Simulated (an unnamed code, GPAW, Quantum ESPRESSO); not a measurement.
# Photoemission of the MXene Zr3N2 with OH ends, part 2 of 9

What would XPS and angle-resolved spectra of the MXene Zr3N2 with OH ends look like?

unnamed code, Quantum ESPRESSO 7.5 and GPAW 26.7.0; DFT, PBE, plane-wave PAW, default files, scalar-relativistic (the session's first sound run).

So far, work function, upper face (eV): step 2 (relaxing the atoms) 2.34.

### Step 3. Layer-resolved bands, DOS and potential

This is the main run. States are solved along the surface zone's path and weighed by where they lie along the normal, since photoemission sees the top layers.

File input.yaml:

```yaml
crystal:
  lattice:
    - [3.2563296245, 0.0, 0.0]
    - [-1.6281648122, 2.8200641779, 0.0]
    - [0.0, 0.0, 24.26]
  atoms:
    - { symbol: H, position: [0.6666666667, 0.3333333333, 0.7016095433] }
    - { symbol: O, position: [0.6666666667, 0.3333333333, 0.6613170549] }
    - { symbol: Zr, position: [0.3333333333, 0.6666666667, 0.605351351] }
    - { symbol: "N", position: [0.0, 0.0, 0.5555406131] }
    - { symbol: Zr, position: [0.6666666667, 0.3333333333, 0.5] }
    - { symbol: "N", position: [0.3333333333, 0.6666666667, 0.4444593869] }
    - { symbol: Zr, position: [0.0, 0.0, 0.394648649] }
    - { symbol: O, position: [0.6666666667, 0.3333333333, 0.3386829451] }
    - { symbol: H, position: [0.6666666667, 0.3333333333, 0.2983904567] }
kpoints:
  mp_grid: { grid: [12, 12, 1] }
scf:
  occupations: { method: fermi_dirac, width: 0.05 }
  n_extra_bands: 9
hamiltonian:
  xc: pbe
  pseudopotentials: { kind: paw }
output:
  forces: true
  write_potential: true
  volumetric_format: []
  efg: { contact_densities: true }
  dos:
    projected: true
    de: 0.05
    e_range: [-30, 12]
    method: { smearing: { sigma: 0.15, scheme: gaussian } }
  eigenstates:
    kpoints:
      - [0.33333333, 0.33333333, 0.0]
      - [0.31666667, 0.31666667, 0.0]
      - [0.3, 0.3, 0.0]
      - [0.28333333, 0.28333333, 0.0]
      - [0.26666667, 0.26666667, 0.0]
      - [0.25, 0.25, 0.0]
      # [... 40 more points ...]
      - [0.36666667, 0.26666667, 0.0]
      - [0.35, 0.3, 0.0]
    e_range: [-8.0, 4.0]
    unfold:
      supercell_matrix: [[1, 0, 0], [0, 1, 0], [0, 0, 1]]
      layers:
        axis: 3
        edges: [0.13351, 0.419554, 0.419654, 0.580345, 0.580445, 0.86649]
```

Command:

```
$ dft run input.yaml --threads 8 --pin off --max-ram 22528MiB --backend cpu --events-out ev --progress --plain --runs-dir out
```

Numbers of over 12 decimals in the logs are rounded to 6 here.

Log:

```text
[...]
Zr: output.efg is read without spin–orbit coupling, which moves field gradients at and beside such atoms by some per cent and up to a factor of two; PAW files take it under magnetization.noncollinear and magnetization.spin_orbit
[...]
Crystal: 9 atoms, lattice volume = 222.781 Å³
Basis set: ecut = 420 eV, 4449 PW (Γ), exchange–correlation on 48×48×360 points (8 copies of the dense FFT grid, shifted against one another)
Bands: 39, of which v1, the nominal top of the filled ones, is band 30 counted from 1 (29 counted from 0)
Symmetry: 12 space group operations
[...]
k-points: 19 of 144
[...]
SCF iter   1: F=—  HF=-14495.645976 eV  |F-HF|=—  |Δ(HF+E_count)|=         —  Δρ=4.09e-3  dr2=2.71e-1  ethr=1.77e-3  ⟨swp⟩=7.4  Hψ=3390  notcnv=0  defer=1
[...]
SCF iter  10: F=-14495.628254 eV  HF=-14495.628254 eV  |F-HF|=2.38e-8  |Δ(HF+E_count)|=   1.87e-7  Δρ=2.81e-6  dr2=3.31e-8  ethr=1.67e-10  ⟨swp⟩=17.2  Hψ=6118  notcnv=0
SCF 1 converged in 10 iterations: F = -14495.628254 eV  dr2 = 3.31e-8
[...]
NSCF: frozen V_eff on 48 k-points
[...]
SCF converged after 10 iterations
Free energy (F): -14495.628254 eV
[...]
Internal energy: -14495.611196 eV  (E = F + TS)
E sigma→0 (E₀):  -14495.619725 eV
Entropy (-TS):   -0.017058 eV (-1.895 meV/atom)
Fermi energy:    4.947063 eV
[...]
--- Forces (eV/Å), atoms counted from 1 ---
  atom   1  H      0.00000000    -0.00000000    -0.01089956
  atom   2  O      0.00000000    -0.00000000     0.01092846
  atom   3  Zr    -0.00000000     0.00000000     0.00779348
  atom   4  N      0.00000000    -0.00000000    -0.01177480
  atom   5  Zr     0.00000000     0.00000000     0.00000000
  atom   6  N     -0.00000000     0.00000000     0.01177480
  atom   7  Zr     0.00000000    -0.00000000    -0.00779348
  atom   8  O     -0.00000000     0.00000000    -0.01092846
  atom   9  H     -0.00000000     0.00000000     0.01089956
  max |Σ_I F_I| component: 2.63e-17 eV/Å
--- PAW observables at the nuclei: V_zz in 10²¹ V/m², potentials from the cell's mean, atoms counted from 1 ---
  atom   1  H  V_zz =    +4.111894   η = 0.0000   by run symmetry: allowed
            electrostatic potential = -34.682921 V   contact ρ = 2.995889 e/Å³
  atom   2  O  V_zz =   +12.590284   η = 0.0000   by run symmetry: allowed
            electrostatic potential = -616.515657 V   contact ρ = 2155.295639 e/Å³
  atom   3  Zr V_zz =    +0.578309   η = 0.0000   by run symmetry: allowed
            electrostatic potential = -5916.974207 V   contact ρ = 490512.630891 e/Å³
  atom   4  N  V_zz =    +0.057358   η = 0.0000   by run symmetry: allowed
            electrostatic potential = -509.712632 V   contact ρ = 1414.832965 e/Å³
  atom   5  Zr V_zz =    +0.021090   η = 0.0000   by run symmetry: allowed
            electrostatic potential = -5917.412047 V   contact ρ = 490512.345988 e/Å³
  atom   6  N  V_zz =    +0.057358   η = 0.0000   by run symmetry: allowed
            electrostatic potential = -509.712632 V   contact ρ = 1414.832965 e/Å³
  atom   7  Zr V_zz =    +0.578309   η = 0.0000   by run symmetry: allowed
            electrostatic potential = -5916.974207 V   contact ρ = 490512.630891 e/Å³
  atom   8  O  V_zz =   +12.590284   η = 0.0000   by run symmetry: allowed
            electrostatic potential = -616.515657 V   contact ρ = 2155.295639 e/Å³
  atom   9  H  V_zz =    +4.111894   η = 0.0000   by run symmetry: allowed
            electrostatic potential = -34.682921 V   contact ρ = 2.995889 e/Å³
--- Band table (eV; the first three rows and the last of 19) ---
  k-point 0: bands = [... 26 lower, 1.0736, 1.0736, 4.5111, 4.6470, 4.6470, 4.7799, 4.7913, 5.5314, ... 5 higher]
  k-point 1: bands = [... 26 lower, 0.7547, 0.9855, 4.2653, 4.6088, 4.8109, 4.8574, 4.9657, 5.5345, ... 5 higher]
  k-point 2: bands = [... 26 lower, 0.4377, 0.8124, 3.5766, 4.7974, 5.0800, 5.2676, 5.2985, 5.3925, ... 5 higher]
  k-point 18: bands = [... 26 lower, -0.0988, -0.0988, 5.2622, 5.3217, 5.3217, 5.8939, 6.4712, 6.4712, ... 5 higher]
```

Run time: 6.2 s. Hardware: 8 threads of Arm Neoverse V1, shared host; peak memory 0.96 GiB.

This step gave:

```
zero of energy                                 : Fermi level
share of occupied states in no projected shell : 0.0059 of the occupied states in the window
DOS at the Fermi level                         : 2.137 states/eV/cell
```

A(k,E), total over k along the path and E. Zero: Fermi level.

Values in eV⁻¹, 12 rows by 16 columns, each cell a mean:
```
2.5 0.8 1.1 2.0 1.6 1.2 2.3 1.7 1.8 2.7 3.6 1.4 0.9 0.5 2.4 2.4
2.7 1.9 2.3 3.3 4.3 3.4 3.4 3.2 3.4 4.0 1.0 0.1 0.1 0.1 0.7 3.5
1.8 1.4 0.2 0.2 1.3 4.2 5.7 5.2 3.5 1.5 1.1 0.5 0.2 0.9 0.9 0.7
0.1 1.2 2.3 2.2 2.1 1.5 0.4 0.9 0.8 0.1 0.2 0.8 1.0 0.3 0.4 0.4
0.0 0.0 0.1 0.2 0.1 0.1 0.1 0.1 0.5 1.0 0.1 0.0 0.0 0.1 0.8 0.0
0.0 0.0 0.0 0.0 0.0 0.1 0.1 0.1 0.1 0.4 1.1 0.6 0.2 1.0 0.1 0.0
0.0 0.0 0.0 0.1 0.1 0.1 0.3 0.2 0.1 0.1 0.1 0.7 1.2 0.2 0.0 0.0
0.1 0.1 0.2 0.5 1.7 2.8 2.4 2.7 2.2 1.6 1.3 1.4 1.5 0.9 0.2 0.1
5.3 5.2 5.3 4.5 3.0 2.5 3.5 2.9 2.7 3.3 3.4 3.6 3.4 4.0 5.1 5.4
0.8 1.6 2.7 3.7 4.5 4.1 2.8 3.3 4.5 4.1 3.2 3.1 2.8 2.9 2.3 1.0
5.5 3.6 3.3 3.4 2.9 2.5 3.3 2.8 2.5 3.0 2.8 2.0 2.1 1.9 2.5 5.0
0.6 1.5 0.9 0.2 0.2 0.3 0.2 0.2 0.2 0.2 1.1 2.3 2.1 2.3 2.2 0.6
```
Columns: k along the path (Å⁻¹) from 0 to 3.04; rows upwards: E (eV) from -7.7 to 1.82.

A(k,E), top over k along the path and E. Zero: Fermi level.

Ten even steps from '_' (0.01 eV⁻¹) to '@' (2.78 eV⁻¹), each cell a mean:
```
==..____..++..::::____::::--____..--==++==::....____::::==++
::--::____..++....::::......::====::====::____________--....
----::::::::::##++====******==::::++++..________________==--
--__..::::--====##**--....__::**%%++..________________....--
__::______________==####%%%%%%**--::::______________::______
____::::________....::------::________..::::::..::..____..__
______..--::::::....__________..____________________________
____________....________________..__________________________
__________________________________..________________..______
____________________________________..______________________
________________________________________..__________________
____________________________________________....____________
____________________________________________________________
____________________..::..::......__________________________
____________....::::::..__..::::....................________
::::::::::::::........--==--....::::..::::::::::....::::::::
::::::::::::::::......______....__................::..::::::
________..--++**++====------==++**++--::::......::----::____
..--++##**==::==########@@%%******++====++******++==--==--..
@@##--..::++**==..................==++--__________..::::**@@
::--==++==..__________________________--==--::::::--==**==::
__________________________________________::::::::::..______
```
Columns: k along the path (Å⁻¹) from 0 to 3.04; rows upwards: E (eV) from -7.7 to 1.82.

A(k,E), middle over k along the path and E. Zero: Fermi level.

Values in eV⁻¹, 12 rows by 16 columns, each cell a mean:
```
0.7 0.3 0.1 0.3 0.5 0.3 0.7 0.5 0.4 0.7 1.0 0.5 0.5 0.2 1.0 0.6
1.0 0.5 0.7 0.7 1.0 1.1 1.0 0.9 1.0 1.1 0.3 0.0 0.0 0.0 0.2 1.5
1.0 0.7 0.1 0.1 0.2 1.2 2.0 1.7 1.1 0.5 0.4 0.2 0.1 0.3 0.3 0.4
0.0 0.6 1.3 1.2 1.2 0.8 0.2 0.5 0.5 0.0 0.1 0.3 0.4 0.1 0.2 0.2
0.0 0.0 0.1 0.1 0.1 0.0 0.0 0.0 0.3 0.6 0.0 0.0 0.0 0.1 0.5 0.0
0.0 0.0 0.0 0.0 0.0 0.0 0.0 0.0 0.0 0.2 0.7 0.4 0.1 0.6 0.0 0.0
0.0 0.0 0.0 0.0 0.0 0.1 0.2 0.1 0.1 0.0 0.1 0.4 0.7 0.1 0.0 0.0
0.1 0.1 0.1 0.3 1.2 1.8 1.5 1.8 1.4 1.1 1.0 1.0 1.1 0.7 0.1 0.1
3.9 3.8 3.9 3.3 2.1 1.5 2.0 1.7 1.7 2.2 2.3 2.4 2.3 2.8 3.8 3.9
0.5 0.8 0.8 1.3 1.6 1.1 0.5 0.7 1.5 1.5 1.2 1.2 1.1 1.2 1.0 0.6
1.5 0.9 1.1 1.0 0.8 1.0 1.4 1.2 0.8 0.9 1.0 0.7 0.7 0.6 0.6 1.3
0.1 0.3 0.2 0.0 0.1 0.1 0.1 0.1 0.1 0.1 0.3 0.6 0.5 0.6 0.5 0.1
```
Columns: k along the path (Å⁻¹) from 0 to 3.04; rows upwards: E (eV) from -7.7 to 1.82.

Peaks of A(k,E) at the labelled points: for each region the eleven nearest the zero at most, each over 6 % of that point's highest, less those above the energy where the solved bands run out; weight and spread sum the levels within three half widths or 0.3 eV, so near peaks share levels. Peaks of the spectral function, the first 40 of 75 rows:

| point | weight on | E (eV) | A (1/eV) | weight near the peak | rms spread of levels (eV) |
| --- | --- | --- | --- | --- | --- |
| K | total | -6.82 | 13.18 | 4 | 0.144 |
| K | total | -6.54 | 13.48 | 5 | 0.182 |
| K | total | -6.36 | 7.525 | 3 | 0.083 |
| K | total | -5.24 | 14.77 | 5 | 0.092 |
| K | total | -5.04 | 14.19 | 5 | 0.092 |
| K | total | 0.36 | 15.33 | 3 | 0.028 |
| K | total | 0.94 | 6.495 | 1 | 0 |
| K | total | 1.52 | 12.75 | 2 | 0 |
| K | top | -6.82 | 6.42 | 1.767 | 0.143 |
| K | top | -6.54 | 5.157 | 1.857 | 0.157 |
| K | top | -5.24 | 2.143 | 0.683 | 0.094 |
| K | top | -5.04 | 1.937 | 0.683 | 0.094 |
| K | top | 0.36 | 3.553 | 0.703 | 0.029 |
| K | top | 0.94 | 2.514 | 0.391 | 0 |
| K | top | 1.52 | 4.833 | 0.76 | 0 |
| K | middle | -6.54 | 3.169 | 1.285 | 0.101 |
| K | middle | -6.36 | 5.47 | 1.259 | 0.084 |
| K | middle | -5.24 | 10.48 | 3.631 | 0.091 |
| K | middle | -5.16 | 8.54 | 3.631 | 0.091 |
| K | middle | -5.04 | 10.3 | 3.631 | 0.091 |
| K | middle | 0.36 | 8.219 | 1.593 | 0.027 |
| K | middle | 0.94 | 1.462 | 0.217 | 0 |
| K | middle | 1.52 | 3.071 | 0.479 | 0 |
| Γ | total | -6 | 13.01 | 4 | 0.107 |
| Γ | total | -4.9 | 13.24 | 3 | 0.066 |
| Γ | total | -4.76 | 7.874 | 3 | 0.066 |
| Γ | total | -3.88 | 12.59 | 2 | 0 |
| Γ | total | -0.44 | 8.211 | 5 | 0.103 |
| Γ | total | -0.3 | 15.02 | 5 | 0.103 |
| Γ | total | -0.16 | 14.28 | 5 | 0.103 |
| Γ | total | 0.58 | 6.788 | 1 | 0 |
| Γ | total | 0.88 | 12.58 | 3 | 0.144 |
| Γ | total | 1.56 | 6.803 | 2 | 0.107 |
| Γ | total | 1.78 | 6.539 | 2 | 0.107 |
| Γ | top | -6 | 5.661 | 1.558 | 0.106 |
| Γ | top | -4.9 | 2.964 | 0.66 | 0.066 |
| Γ | top | -4.76 | 1.694 | 0.66 | 0.066 |
| Γ | top | -3.88 | 2.11 | 0.334 | 0 |
| Γ | top | -0.44 | 2.276 | 1.568 | 0.106 |
| Γ | top | -0.3 | 3.524 | 1.568 | 0.106 |

The DOS has structure finer than the step of the table below, so its rows give means over 1 eV, whole bins alone (the curve runs from -30.0 to 1.62 eV). Peaks (eV: height): total -27.8: 15.3, -21.9: 13.0, -9.9: 10.8, -5.2: 12.0; O 2p -9.9: 7.49, -7.0: 3.40, -6.1: 7.11, -5.2: 1.50; Zr 4d -5.2: 2.85, -0.5: 2.68, 0.4: 3.42, 0.9: 3.09; N 2p -6.4: 1.69, -5.2: 7.03; H 1s -21.9: 1.85, -9.9: 1.50, 0.5: 0.454.

* holds the states left over by the projection beside any projected weight of its own. DOS against E, zero at the Fermi level; means over each step; 7 of 10 lines; values in states/eV/cell:

| E (eV) | total | O 2p | Zr 4d | N 2p | H 1s | Zr 5p* | Zr 5s |
| --- | --- | --- | --- | --- | --- | --- | --- |
| -29 | 0.980 | 0.00605 | 0.0106 | 0.0108 | 0.00268 | 0 | 0.00847 |
| -28 | 13.4 | 0.0542 | 0.112 | 0.168 | 0.0141 | 0 | 0.0918 |
| -27 | 3.61 | 0.00245 | 0.0171 | 0.0293 | 3.3e-4 | 0 | 0.00903 |
| -26 | 0 | 0 | 0 | 0 | 0 | 0 | 0 |
| -25 | 0 | 0 | 0 | 0 | 0 | 0 | 0 |
| -24 | 0 | 0 | 0 | 0 | 0 | 0 | 0 |
| -23 | 0 | 0 | 0 | 0 | 0 | 0 | 7.1e-7 |
| -22 | 4.00 | 0.0783 | 0.154 | 8.2e-4 | 0.567 | 0.115 | 0.0958 |
| -21 | 0.00391 | 7.7e-5 | 1.9e-4 | 0 | 5.6e-4 | 1.1e-4 | 3.4e-5 |
| -20 | 0 | 0 | 0 | 0 | 0 | 0 | 0 |
| -19 | 0 | 0 | 0 | 0 | 0 | 0 | 0 |
| -18 | 0 | 0 | 0 | 0 | 0 | 0 | 0 |
| -17 | 0 | 0 | 0 | 0 | 0 | 0 | 0 |
| -16 | 0.591 | 0.00137 | 0.0754 | 3.9e-4 | 0.00140 | 0.0230 | 0.117 |
| -15 | 3.41 | 0.00539 | 0.576 | 0.00237 | 0.00479 | 0.168 | 0.244 |
| -14 | 0.00190 | 0 | 2.6e-4 | 0 | 6.8e-6 | 1.0e-4 | 4.7e-5 |
| -13 | 0 | 0 | 0 | 0 | 0 | 0 | 0 |
| -12 | 0 | 0 | 0 | 0 | 0 | 0 | 0 |
| -11 | 2.0e-4 | 1.3e-4 | 1.3e-5 | 0 | 2.6e-5 | 3.9e-6 | 1.2e-5 |
| -10 | 3.99 | 2.74 | 0.294 | 0.0264 | 0.550 | 0.0839 | 0.102 |
| -9 | 0.00858 | 0.00598 | 6.9e-4 | 2.6e-5 | 0.00119 | 1.9e-4 | 6.8e-5 |
| -8 | 0.187 | 0.0757 | 0.0491 | 0.0415 | 3.8e-4 | 7.4e-4 | 0.0189 |
| -7 | 3.85 | 2.15 | 0.707 | 0.646 | 0.00588 | 0.0408 | 0.279 |
| -6 | 6.46 | 3.72 | 1.12 | 1.31 | 0.00316 | 0.0883 | 0.177 |
| -5 | 8.12 | 0.935 | 2.00 | 4.77 | 0.00984 | 0.283 | 0.0720 |
| -4 | 1.38 | 0.176 | 0.274 | 0.880 | 0.00142 | 0.0387 | 0.00501 |
| -3 | 0.390 | 0.0128 | 0.345 | 0.0238 | 0.00241 | 0.00411 | 3.9e-4 |
| -2 | 0.825 | 0.0282 | 0.694 | 0.0776 | 0.00739 | 0.0122 | 9.9e-4 |
| -1 | 1.33 | 0.0355 | 1.08 | 0.144 | 0.0216 | 0.0294 | 0.00784 |
| 0 | 3.14 | 0.0984 | 2.07 | 0.281 | 0.273 | 0.271 | 0.0625 |
| 1 | 3.48 | 0.134 | 2.25 | 0.199 | 0.326 | 0.393 | 0.0744 |

Simulated valence spectra by photon energy, shown to 13 eV, since a deeper line would dwarf them at some energies; the 100 % can be that line's tail at the edge; this run's widths, added to any smearing of the DOS itself: Gaussian 0.2 eV, Lorentzian 0.05 eV plus 0.05 an eV of depth. Table of intensity by binding energy, zero at the Fermi level; values in % of the maximum within 13 eV:

| binding energy (eV) | 21.2 eV | 150 eV | 400 eV | 1486.7 eV | 9251.7 eV |
| --- | --- | --- | --- | --- | --- |
| -1.0 | 0.589 | 0.560 | 1.08 | 1.82 | 4.79 |
| -0.5 | 1.03 | 0.807 | 1.74 | 2.67 | 5.73 |
| 0.0 | 17.2 | 9.38 | 26.6 | 35.3 | 42.6 |
| 0.5 | 46.8 | 22.7 | 70.9 | 91.6 | 80.3 |
| 1.0 | 14.8 | 7.40 | 22.8 | 29.7 | 26.9 |
| 1.5 | 19.1 | 9.24 | 29.4 | 38.3 | 33.0 |
| 2.0 | 15.1 | 7.58 | 23.2 | 30.2 | 26.8 |
| 2.5 | 14.0 | 7.24 | 21.2 | 27.4 | 24.8 |
| 3.0 | 8.07 | 4.80 | 11.9 | 15.3 | 16.3 |
| 3.5 | 5.43 | 4.64 | 6.35 | 7.34 | 11.1 |
| 4.0 | 18.5 | 15.9 | 17.8 | 17.5 | 20.0 |
| 4.5 | 52.9 | 42.0 | 52.6 | 53.0 | 51.9 |
| 5.0 | 94.8 | 75.8 | 94.7 | 95.1 | 92.7 |
| 5.5 | 68.0 | 62.4 | 71.2 | 68.9 | 76.6 |
| 6.0 | 76.6 | 97.3 | 89.2 | 73.3 | 86.1 |
| 6.5 | 55.4 | 67.6 | 65.0 | 57.4 | 93.6 |
| 7.0 | 42.8 | 54.1 | 52.2 | 47.0 | 87.6 |
| 7.5 | 18.2 | 22.2 | 22.8 | 22.1 | 44.2 |
| 8.0 | 6.19 | 7.92 | 8.31 | 8.94 | 20.1 |
| 8.5 | 4.09 | 5.82 | 5.94 | 6.70 | 16.3 |
| 9.0 | 5.40 | 8.39 | 7.88 | 8.21 | 19.1 |
| 9.5 | 16.7 | 26.9 | 22.9 | 20.1 | 38.8 |
| 10.0 | 33.1 | 53.8 | 44.7 | 37.5 | 71.3 |
| 10.5 | 9.70 | 16.0 | 14.1 | 13.5 | 30.8 |
| 11.0 | 3.24 | 5.71 | 5.82 | 7.15 | 19.6 |
| 11.5 | - | 3.38 | 4.08 | 6.02 | 18.2 |
| 12.0 | - | 2.65 | 3.71 | 6.05 | 19.0 |
| 12.5 | - | 2.52 | 3.95 | 6.72 | 21.1 |

Maxima picked by a test of local sharpness, so broad peaks and shoulders can be missing; peaks within 0.45 eV of a curve's cut are left out. Valence peaks, by row, the first 40 of 43 rows:

| photon energy (eV) | binding energy (eV) | height (% of the maximum within 13 eV) | main shell | its share (%) |
| --- | --- | --- | --- | --- |
| 21.2 | 9.9 | 35.17 | O 2p | 72.05 |
| 21.2 | 6.05 | 78.57 | O 2p | 51.94 |
| 21.2 | 5.15 | 100 | N 2p | 50.02 |
| 21.2 | 2.55 | 14.5 | Zr 4d | 86.29 |
| 21.2 | 1.5 | 19.33 | Zr 4d | 89.99 |
| 21.2 | 0.45 | 48.56 | Zr 4d | 87.71 |
| 150 | 27.9 | 58.42 | Zr 4p | 93.86 |
| 150 | 21.9 | 48.01 | O 2s | 93.5 |
| 150 | 15.15 | 36.98 | N 2s | 88.19 |
| 150 | 9.9 | 57.01 | O 2p | 84.29 |
| 150 | 6.05 | 100 | O 2p | 77.38 |
| 150 | 5.15 | 81.05 | N 2p | 50.47 |
| 150 | 2.55 | 7.504 | Zr 4d | 66.09 |
| 150 | 1.5 | 9.367 | Zr 4d | 73.66 |
| 150 | 0.45 | 23.6 | Zr 4d | 72.21 |
| 400 | 27.85 | 275.1 | Zr 4p | 97.99 |
| 400 | 21.9 | 83.42 | O 2s | 89.62 |
| 400 | 15.15 | 66.43 | N 2s | 77.46 |
| 400 | 9.9 | 47.38 | O 2p | 59.06 |
| 400 | 6.1 | 91.82 | O 2p | 48.82 |
| 400 | 5.15 | 100 | Zr 4d | 59.54 |
| 400 | 2.55 | 21.97 | Zr 4d | 91.18 |
| 400 | 1.5 | 29.87 | Zr 4d | 93.19 |
| 400 | 0.45 | 73.49 | Zr 4d | 92.63 |
| 1487 | 27.85 | 1046 | Zr 4p | 99.3 |
| 1487 | 21.9 | 130.9 | O 2s | 81.79 |
| 1487 | 15.15 | 93.14 | N 2s | 73.4 |
| 1487 | 9.9 | 39.53 | Zr 4d | 28.98 |
| 1487 | 6.1 | 75.93 | Zr 4d | 63.96 |
| 1487 | 5.15 | 100 | Zr 4d | 78.34 |
| 1487 | 2.55 | 28.43 | Zr 4d | 92.53 |
| 1487 | 1.5 | 38.91 | Zr 4d | 93.9 |
| 1487 | 0.45 | 94.86 | Zr 4d | 93.78 |
| 9252 | 27.85 | 4669 | Zr 4p | 99.58 |
| 9252 | 21.95 | 356.3 | O 2s | 71.94 |
| 9252 | 15.2 | 222 | N 2s | 66.7 |
| 9252 | 9.95 | 73.49 | O 2s | 36.79 |
| 9252 | 6.8 | 92.71 | Zr 5s | 57.63 |
| 9252 | 6.3 | 97.32 | Zr 5s | 47.25 |
| 9252 | 5.15 | 100 | Zr 4d | 55.43 |

From the Fermi level. The planar mean, electrostatic potential by z:

| z (Å) | planar mean, electrostatic potential (eV) |
| --- | --- |
| 0 | 2.34 |
| 1 | 2.34 |
| 2 | 2.34 |
| 3 | 2.33 |
| 4 | 2.29 |
| 5 | 2.13 |
| 6 | 1.61 |
| 7 | -0.777 |
| 8 | -4.94 |
| 9 | -11.1 |
| 10 | -14.0 |
| 11 | -8.37 |
| 12 | -18.0 |
| 13 | -7.41 |
| 14 | -10.2 |
| 15 | -16.3 |
| 16 | -6.60 |
| 17 | -1.61 |
| 18 | 1.34 |
| 19 | 2.04 |
| 20 | 2.26 |
| 21 | 2.32 |
| 22 | 2.34 |
| 23 | 2.34 |
| 24 | 2.34 |

(Part 2 of 9 ends here.)

[Logs are printed without paths, hosts, clocks, repeated set-up lines and the standing remarks that a program may print on its own settings, such as how far it seeks lower states.]

[Hosts, paths, dates, database ids (printed as entryN), source tags and the programs' standing remarks are cut or masked in the printed files.]

[Maps of the electrostatic potential energy from the unnamed code leave out the sawtooth potential of an applied field or a dipole correction, so their vacuum need not be flat; work functions include it.]
